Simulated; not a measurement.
# Stack of 1T-ZnBr2 under alpha-Al2Se3 ferroelectric layer, shifted by a third of the diagonal in a perpendicular field, part 2 of 2

What dipole does a perpendicular field induce in the stack of 1T-ZnBr2 under alpha-Al2Se3 ferroelectric layer, shifted by a third of the diagonal, and does the gap follow? A positive field points along +c.

Plane-wave DFT, PBE-D3(BJ), built-in PAW.

So far. Step 2 (Relaxing the slab): The lattice constant a goes from 3.552 to 3.739 Å.

### 3. Single point, field 0, start network

A sawtooth potential applies the field, turning back in the middle of the vacuum. With the dipole correction the typed value is the field outside the slab. The induced dipole is small, so the SCF threshold is tight.

The cell differs from the one that the last finished run ended in (c 56.189 → 31.070 Å).

File input.yaml:

```yaml
crystal:
  lattice:
    - [3.7392785688, 0.0, 0.0]
    - [-1.8696392844, 3.2383102324, 0.0]
    - [0.0, 0.0, 31.0702701664]
  atoms:
    - { symbol: Br, position: [0.6666666667, 0.3333333333, 0.2896659717] }
    - { symbol: Zn, position: [0.0, 0.0, 0.3377512263] }
    - { symbol: Br, position: [0.3333333333, 0.6666666667, 0.3857819365] }
    - { symbol: Se, position: [0.3333333333, 0.6666666667, 0.5089988612] }
    - { symbol: Al, position: [0.6666666667, 0.3333333333, 0.5457551675] }
    - { symbol: Se, position: [0.6666666667, 0.3333333333, 0.6201464582] }
    - { symbol: Al, position: [0.0, 0.0, 0.6706808569] }
    - { symbol: Se, position: [0.3333333333, 0.6666666667, 0.7103340283] }
kpoints:
  mp_grid: { grid: [18, 18, 1] }
  band_path:
    path: [[0, 0, 0], [0.5, 0, 0], [0.33333333, 0.33333333, 0], [0, 0, 0]]
    npoints: 16
hamiltonian:
  xc: pbe
  dispersion: d3bj
scf:
  occupations: { method: fermi_dirac, width: 0.02585 }
  convergence: { dr2_threshold: 1.0e-10 }
efield:
  axis: 3
  dipole_correction: true
  ramp_position: 0.97
  ramp_width: 0.06
  amplitude: 0
output:
  dos: { projected: true, e_range: [-6, 5] }
  write_potential: true
  write_density: true
  volumetric_format: npy
  elf: true
```

Run with:

```
> dft run input.yaml --threads 4 --pin off --max-ram 6144MiB --backend cpu --events-out ev --progress --plain --runs-dir out
```

Numbers of over 12 decimals in the logs are rounded to 6 here.

What it wrote:

```text
[...]
Crystal: 8 atoms, lattice volume = 376.228 Å³
Basis set: ecut = 420 eV, 7375 PW (Γ)
Bands: 48, of which v1, the nominal top of the filled ones, is band 40 counted from 1 (39 counted from 0)
Symmetry: 6 space group operations
[...]
k-points: 37 of 324 (time reversal used)
[...]
SCF iter   1: F=—  HF=-26376.300291 eV  |F-HF|=—  |Δ(HF+E_count)|=         —  Δρ=1.74e-3  dr2=2.74e-1  ethr=1.77e-3  p=0.009 e·Å  D=4.18e-3 V/Å  ΔV_dip=-0.13 eV  dr2_dipole=1.47e-1  V_vac-E_F(+/−)=5.11/5.24 eV  ⟨swp⟩=12.8  Hψ=9555  notcnv=0  defer=3
efield: sawtooth ramp at fractional position 0.9700 (set: `efield.ramp_position`, or a place that a band, a saddle search or an elastic batch's reference lends), width 0.0600; the density the first Hamiltonian is built on has a dipole p = 0.009 e·Å; the dipole correction subtracts the counter field D = 4.18e-3 V/Å, which shifts the + side's vacuum level by -0.13 eV against the − side's; the planar-averaged density in the ramp window peaks in size at 3.7e-6 e/Å³
[...]
SCF iter   2: F=—  HF=-26376.275258 eV  |F-HF|=—  |Δ(HF+E_count)|=   2.50e-2  Δρ=2.46e-3  dr2=2.09e-1  ethr=3.43e-4  p=-0.136 e·Å  D=-6.55e-2 V/Å  ΔV_dip=2.03 eV  dr2_dipole=4.26e-2  V_vac-E_F(+/−)=6.04/4.00 eV  ⟨swp⟩=3.2  Hψ=2510  notcnv=0  defer=120
[...]
SCF iter  12: F=-26376.248503 eV  HF=-26376.248503 eV  |F-HF|=8.00e-11  |Δ(HF+E_count)|=  7.28e-12  Δρ=6.84e-8  dr2=5.96e-11  ethr=1.00e-12  p=-0.121 e·Å  D=-5.80e-2 V/Å  ΔV_dip=1.80 eV  dr2_dipole=2.27e-11  V_vac-E_F(+/−)=5.85/4.05 eV  ⟨swp⟩=15.8  Hψ=7276  notcnv=0
SCF 1 converged in 12 iterations: F = -26376.248503 eV  dr2 = 5.96e-11
[...]
NSCF: frozen V_eff on 49 k-points
efield: sawtooth ramp at fractional position 0.9700 (kept from the solve that this one continues, or follows in the run), width 0.0600; the density the first Hamiltonian is built on has a dipole p = -0.121 e·Å; the dipole correction subtracts the counter field D = -5.80e-2 V/Å, which shifts the + side's vacuum level by +1.80 eV against the − side's; the planar-averaged density in the ramp window peaks in size at 3.2e-6 e/Å³
[...]
SCF converged after 12 iterations
Free energy (F): -26376.248503 eV
[...]
Internal energy: -26376.248503 eV  (E = F + TS)
E sigma→0 (E₀):  -26376.248503 eV
Fermi energy:    1.129345 eV
Dipole field:    D = -0.057966 V/Å  (p = -0.120521 e·Å, saw-weighted, corrected)
Work function:   Φ+ = 5.8539 eV   Φ− = 4.0529 eV
Levels:          The Fermi level and band energies are counted from a zero that moves with the ramp; work functions are not
[...]
--- Band table (eV; the first three rows and the last of 37) ---
  k-point 0: bands = [... 36 lower, 0.0838, 0.0838, 0.5212, 0.5212, 1.8116, 2.5116, 3.7181, 3.7730, ... 4 higher]
  k-point 1: bands = [... 36 lower, -0.1267, -0.0136, 0.3543, 0.5499, 1.9475, 2.7142, 3.9021, 3.9322, ... 4 higher]
  k-point 2: bands = [... 36 lower, -0.3981, -0.2301, -0.0219, 0.5723, 2.2542, 3.1286, 4.1992, 4.3077, ... 4 higher]
  k-point 36: bands = [... 36 lower, -2.2842, -1.9959, -1.4469, 0.1266, 2.4359, 2.6986, 3.7304, 5.2650, ... 4 higher]
```

Run time: 72 s. Hardware: 4 threads of Intel Xeon at 2.50GHz (Skylake/Cascade Lake), shared host; peak memory 1.2 GiB.

In the SCF lines HF is the Harris–Foulkes energy and dr2 the Hartree energy of the density residual, in eV; the loop may stop once dr2 is under the threshold and the program's other checks hold. Hψ counts applications of the Hamiltonian.

Numbers from this step:

```
gap on the k-mesh                  : 1.087 eV
dipole along the normal            : -0.1205 e·Å
gap along the path                 : 1.089 eV
smallest direct gap along the path : 1.290 eV
step between the vacuum levels     : 1.801 eV
ionisation energy, upper face      : 6.413 eV
electron affinity, upper face      : 5.324 eV
ionisation energy, lower face      : 4.612 eV
gap, the smaller of path and mesh  : 1.087 eV
```

Running mean over a fixed 2.7 Å (it still follows the layers) of the planar mean; the ramp of the sawtooth is left out. The electron's electrostatic potential energy less the Fermi level by z:

```tsv
z (Å)	electron's electrostatic potential energy less the Fermi level (eV)
4	4.05
5	4.05
6	4.02
7	3.32
8	-1.34
9	-4.97
10	-7.09
11	-7.11
12	-4.95
13	-1.39
14	2.01
15	-0.784
16	-4.12
17	-3.81
18	-2.05
19	-1.65
20	-3.18
21	-3.71
22	-1.92
23	1.70
24	4.87
25	5.80
26	5.85
27	5.85
```

The density of states has structure finer than the step of the table below, so its rows give means over 0.25 eV, whole bins alone (the curve runs from -6 to 2.52 eV). Peaks (eV: height): -4.810: 14.4, -4.180: 9.32, -3.740: 11.8, -3.460: 24.6, -3.130: 12.4, -1.480: 8.14, -1.120: 9.76.

Density of states against energy, zero at the Fermi level of the run, which the smearing sets inside the gap; means over each step:

```tsv
energy (eV)	density of states (states/eV a cell)
-5.75	3.09
-5.50	2.51
-5.25	2.68
-5.00	4.18
-4.75	8.80
-4.50	5.75
-4.25	5.94
-4.00	5.05
-3.75	7.36
-3.50	9.98
-3.25	8.15
-3.00	7.15
-2.75	3.32
-2.50	2.86
-2.25	2.27
-2.00	2.10
-1.75	2.26
-1.50	4.45
-1.25	3.26
-1.00	4.47
-0.75	1.54
-0.50	0.451
-0.25	0
0.00	0
0.25	0
0.50	0.261
0.75	1.08
1.00	1.63
1.25	3.65
1.50	3.70
1.75	2.86
2.00	2.24
2.25	3.11
```

Projected DOS per atom over height of the atomic layer and energy from the Fermi level. Layers: Br Zn Br Se Al Se Al Se from below.

Ten even steps from '_' (0.00 states/eV) to '@' (2.73 states/eV), each cell a mean:
```
______..==....__
______..--__..__
..::....--__..__
..==..__..______
__::____________
________________
________________
________________
__________::__--
__________**__%%
__________--__%%
__________::__--
__________--..--
______--__--..::
**__##++__--..::
@@__@@==........
++__==++........
==__==++..::....
**__**==..==....
--__--::..::..__
::__::..________
--__--____......
```
Columns: height of the atomic layer (Å) from 9 to 22.1 (not evenly spaced); rows upwards: energy from the Fermi level (eV) from -5.96 to 2.5.

The electronic bands at the labelled points (eV, zero at the Fermi level of the run, which the smearing sets inside the gap):

```tsv
point	band 37	band 38	band 39	band 40	band 41	band 42	band 43	band 44
Γ	-1.05	-1.05	-0.61	-0.61	0.68	1.38	2.59	2.64
halfway	-2.39	-1.99	-1.44	-0.71	1.41	1.84	2.58	3.13
M	-2.99	-2.55	-1.46	-1.03	0.53	1.06	1.58	2.09
halfway	-3.14	-3.04	-2.01	-1.10	1.04	1.64	2.34	3.14
K	-3.41	-3.13	-2.58	-1.00	1.31	1.57	2.60	4.14
halfway	-3.12	-1.83	-1.49	-1.21	1.58	2.54	2.89	3.58
Γ	-1.05	-1.05	-0.61	-0.61	0.68	1.38	2.59	2.64
```

Electrostatic potential energy in the ca plane at fractional y = 0.333, with atoms of Br and Al and Se within 0.2 Å of it. With pseudopotentials it is smooth inside the atoms' cores, unlike the true potential.

Ten even steps from '0' (-33 eV) to '9' (6 eV), each cell a mean:
```
76678888999999999999887667887656888889999999
20027899999999999999864444674343589999999999
00004899999999999999854664563565379999999999
00004899999999999999854664563565379999999999
20016899999999999999864444674444589999999999
74468888999999999998876556887556788899999999
98888888888899999998878788899888888888899999
99988778877899999988778889999999877777789999
99988778877899999988778889999999877777789999
98888888888899999998888888999988888888899999
```
Columns run along c (16.0 Å, from fractional 0.27 to 0.78 of the cell; values clipped at the 3rd and 97th percentile), rows up along a (3.7 Å). Atoms in or near the plane, at fractional coordinates: Br at (0.29, 0.67), Al at (0.55, 0.67), Se at (0.62, 0.67).

Valence density in the ca plane at fractional y = 0.333, with atoms of Br and Al and Se within 0.2 Å of it. It is the smooth field of the valence electrons, not physical close to the nuclei.

Ten even steps from '0' (0.0 e/Å³) to '9' (1.1 e/Å³), each cell a mean:
```
00000000000000000125653110111100000001122211
00000000000000000269996210000000000000111111
00000000000000001398488310000000000000011001
00000000000000001397378410000000000000011001
00000000000000000279997310000000000000111111
00000000000000000135763210111100000000122211
00000000000000000011221111122210000001222210
00000000000000000000001112234310000012332110
00000000000000000000001122234310000012332110
00000000000000000001111111222210000001232210
```
Columns run along c (16.0 Å, from fractional 0.06 to 0.57 of the cell), rows up along a (3.7 Å). Atoms in or near the plane, at fractional coordinates: Br at (0.29, 0.67), Al at (0.55, 0.67).

ELF in the ca plane at fractional y = 0.333, with atoms of Br and Al and Se within 0.2 Å of it. It is the smooth field of the valence electrons, not physical close to the nuclei.

Ten even steps from '0' (0.00) to '9' (0.90), each cell a mean:
```
00013689998631124543100013467874356788974234
00125899769851001110000000135521388877886211
00136898105972000000000000012101299852586200
00136897104972000000000000012101299842586200
00125899658951001110000000134421388876886211
00013689999731123443100012457764357788985224
00001246665311246776410035677775223567753367
00000001111111258887510147777764100112223589
00000000111111258987510147777764100011222589
00000235664211247876410036777775212456653468
```
Columns run along c (16.0 Å, from fractional 0.19 to 0.70 of the cell), rows up along a (3.7 Å). Atoms in or near the plane, at fractional coordinates: Br at (0.29, 0.67), Al at (0.55, 0.67), Se at (0.62, 0.67).

The gap is 1.09 eV, with the valence edge 6.41 eV and the conduction edge 5.32 eV under the upper vacuum level.

### 4. Atoms held, field 0.1 V/Å

Edit input.yaml of step 3 so:

```diff
@@ -28,7 +28,6 @@
   dipole_correction: true
-  ramp_position: 0.97
-  ramp_width: 0.06
-  amplitude: 0
+  ramp_position: 0.9646
+  ramp_width: 0.0708
+  amplitude: 0.1
 output:
-  dos: { projected: true, e_range: [-6, 5] }
   write_potential: true
@@ -36,2 +35 @@
   volumetric_format: npy
-  elf: true
```

What it wrote:

```text
[...]
Crystal: 8 atoms, lattice volume = 376.228 Å³
Basis set: ecut = 420 eV, 7375 PW (Γ)
Bands: 48, of which v1, the nominal top of the filled ones, is band 40 counted from 1 (39 counted from 0)
Symmetry: 6 space group operations
[...]
k-points: 37 of 324 (time reversal used)
[...]
k-point 0: bands = [... 36 lower, 0.1868, 0.1868, 0.6386, 0.6386, 1.7073, 2.5670, 3.6543, 3.8222, ... 4 higher]
  k-point 1: bands = [... 36 lower, -0.0196, 0.0911, 0.4698, 0.6655, 1.8399, 2.7726, 3.8125, 4.0048, ... 4 higher]
  k-point 2: bands = [... 36 lower, -0.2852, -0.1235, 0.0921, 0.6859, 2.1426, 3.1913, 4.1785, 4.2986, ... 4 higher]
  k-point 36: bands = [... 36 lower, -2.1747, -1.9526, -1.3359, 0.2441, 2.3368, 2.7705, 3.8058, 5.3165, ... 4 higher]
[key lines of the parts left out:]
SCF converged after 15 iterations
Free energy (F): -26376.240689 eV
Fermi energy:    1.130317 eV
Dipole field:    D = -0.017188 V/Å  (p = -0.035737 e·Å, saw-weighted, corrected)
```

Wall time 76 s (4 threads); peak memory 1.2 GiB.

The dipole is -0.0357 e·Å, 0.0848 e·Å from its value without field, and the gap 0.861 eV.

### 5. Atoms held, field -0.1 V/Å

Edit input.yaml of step 4 so:

```diff
@@ -30,3 +30,3 @@
   ramp_width: 0.0708
-  amplitude: 0.1
+  amplitude: -0.1
 output:
```

What it wrote:

```text
[...]
Crystal: 8 atoms, lattice volume = 376.228 Å³
Basis set: ecut = 420 eV, 7375 PW (Γ)
Bands: 48, of which v1, the nominal top of the filled ones, is band 40 counted from 1 (39 counted from 0)
Symmetry: 6 space group operations
[...]
k-points: 37 of 324 (time reversal used)
[...]
k-point 0: bands = [... 36 lower, -0.0207, -0.0207, 0.4027, 0.4027, 1.9060, 2.4637, 3.6130, 3.8899, ... 4 higher]
  k-point 1: bands = [... 36 lower, -0.2352, -0.1199, 0.2377, 0.4332, 2.0476, 2.6608, 3.7981, 4.0497, ... 4 higher]
  k-point 2: bands = [... 36 lower, -0.5121, -0.3382, -0.1370, 0.4575, 2.3612, 3.0679, 4.1002, 4.4070, ... 4 higher]
  k-point 36: bands = [... 36 lower, -2.3111, -2.0190, -1.5590, 0.0078, 2.4899, 2.6704, 3.6534, 5.1884, ... 4 higher]
[key lines of the parts left out:]
SCF converged after 15 iterations
Free energy (F): -26376.264788 eV
Fermi energy:    1.126418 eV
Dipole field:    D = -0.098680 V/Å  (p = -0.205173 e·Å, saw-weighted, corrected)
```

It took 78 s on 4 threads; peak memory 1.2 GiB.

The dipole is -0.205 e·Å, -0.0847 e·Å from its value without field, and the gap 1.311 eV.

### 6. Response, atoms held

This step: plane-wave DFT, PBE-D3(BJ), built-in PAW; response to a field along the normal, atoms held.

The dipoles give the slope, and the difference of two potentials shows where the field is screened.

This step gave:

```yaml
equivalent_conductor_thickness_p_eps_0ae: 12.66 Å
distance_between_the_outer_atoms: 13.07 Å
```

The dipole of the cell by applied field:

```tsv
applied field (V/Å)	dipole of the cell (e·Å)
-0.1000	-0.205
0.0000	-0.121
0.1000	-0.0357
```

Local field over the applied field, running mean. From the potentials at -0.1 and 0.1 V/Å; running mean over 2.8 Å. The local field over applied field by z:

```tsv
z (Å)	local field over applied field
5	0.997
6	0.969
7	0.812
8	0.508
9	0.246
10	0.148
11	0.147
12	0.237
13	0.447
14	0.534
15	0.366
16	0.162
17	0.119
18	0.109
19	0.0699
20	0.0654
21	0.0826
22	0.172
23	0.443
24	0.762
25	0.953
26	0.994
```

Electrons, planar mean, per unit field. Induced electron density against z:

```tsv
z (Å)	induced electron density (e/Å³ per V/Å)
4.5	2.6e-6
5.0	9.3e-6
5.5	3.3e-5
6.0	1.1e-4
6.5	3.4e-4
7.0	9.4e-4
7.5	0.00227
8.0	0.00359
8.5	0.00209
9.0	8.6e-4
9.5	-3.4e-4
10.0	-0.00138
10.5	4.8e-5
11.0	0.00141
11.5	2.5e-4
12.0	-7.7e-4
12.5	-0.00211
13.0	-0.00335
13.5	-0.00151
14.0	6.9e-4
14.5	0.00276
15.0	0.00315
15.5	0.00120
16.0	5.2e-4
16.5	-6.9e-4
17.0	-0.00181
17.5	4.2e-4
18.0	0.00148
18.5	4.5e-4
19.0	5.2e-4
19.5	-2.8e-4
20.0	-0.00174
20.5	6.4e-5
21.0	0.00161
21.5	-1.4e-4
22.0	-7.2e-4
22.5	-0.00162
23.0	-0.00354
23.5	-0.00275
24.0	-0.00131
24.5	-5.1e-4
25.0	-1.8e-4
25.5	-6.0e-5
26.0	-1.8e-5
26.5	-5.4e-6
```

The smaller of the gaps on the path and on the k-mesh, counted as 0 under 0.03 eV. Table of gap by applied field:

```tsv
applied field (V/Å)	gap (eV)
-0.1000	1.31
0.0000	1.09
0.1000	0.861
```

By hand: between -0.1 and 0.1 V/Å the dipole changes by 0.1694 e·Å, a slope of 0.8472 e·Å²/V. A perfect conductor of thickness t has p = ε₀AEt, so t = 180.95 × 0.8472 / 12.109 = 12.66 Å (e/ε₀ = 180.95 V·Å, A in Å²).

The induced dipole is that of a conductor 12.66 Å thick.

### 7. Outcome

```yaml
gap_without_field: 1.09 eV
ionisation_energy_upper_face: 6.41 eV
electron_affinity_upper_face: 5.32 eV
step_between_the_vacuum_levels: 1.80 eV
equivalent_conductor_thickness_atoms_held: 12.7 Å
```

In words: The induced dipole equals that of a perfect conductor 12.66 Å thick, while the outer atoms lie 13.07 Å apart; an out-of-plane ε follows only once a thickness t is chosen, by 1 − 1/ε = 12.66 Å / t. The two faces differ: the vacuum level above lies 1.80 eV higher than the one below. The gap goes from 1.09 eV to 1.31 eV at -0.1 V/Å. With the field reversed the gap is 0.86 eV at 0.1 V/Å. Semilocal functionals give gaps that are too small, and excitons are not included. Spin-orbit coupling is left out.

[Logs are printed without paths, hosts, clocks, repeated set-up lines and the standing remarks that a program may print on its own settings, such as how far it seeks lower states.]

[Hosts, paths, dates, database ids (printed as entryN), source tags and the programs' standing remarks are cut or masked in the printed files.]

[Maps of the electrostatic potential energy from the program leave out the sawtooth potential of an applied field or a dipole correction, so their vacuum need not be flat; planar profiles and work functions include it.]

[The density of states shown here was stored with 400 of the rows of the run's finer table, so its peaks can read low, often by over a quarter, or be missed, and its means over a window can be off by a tenth or more.]
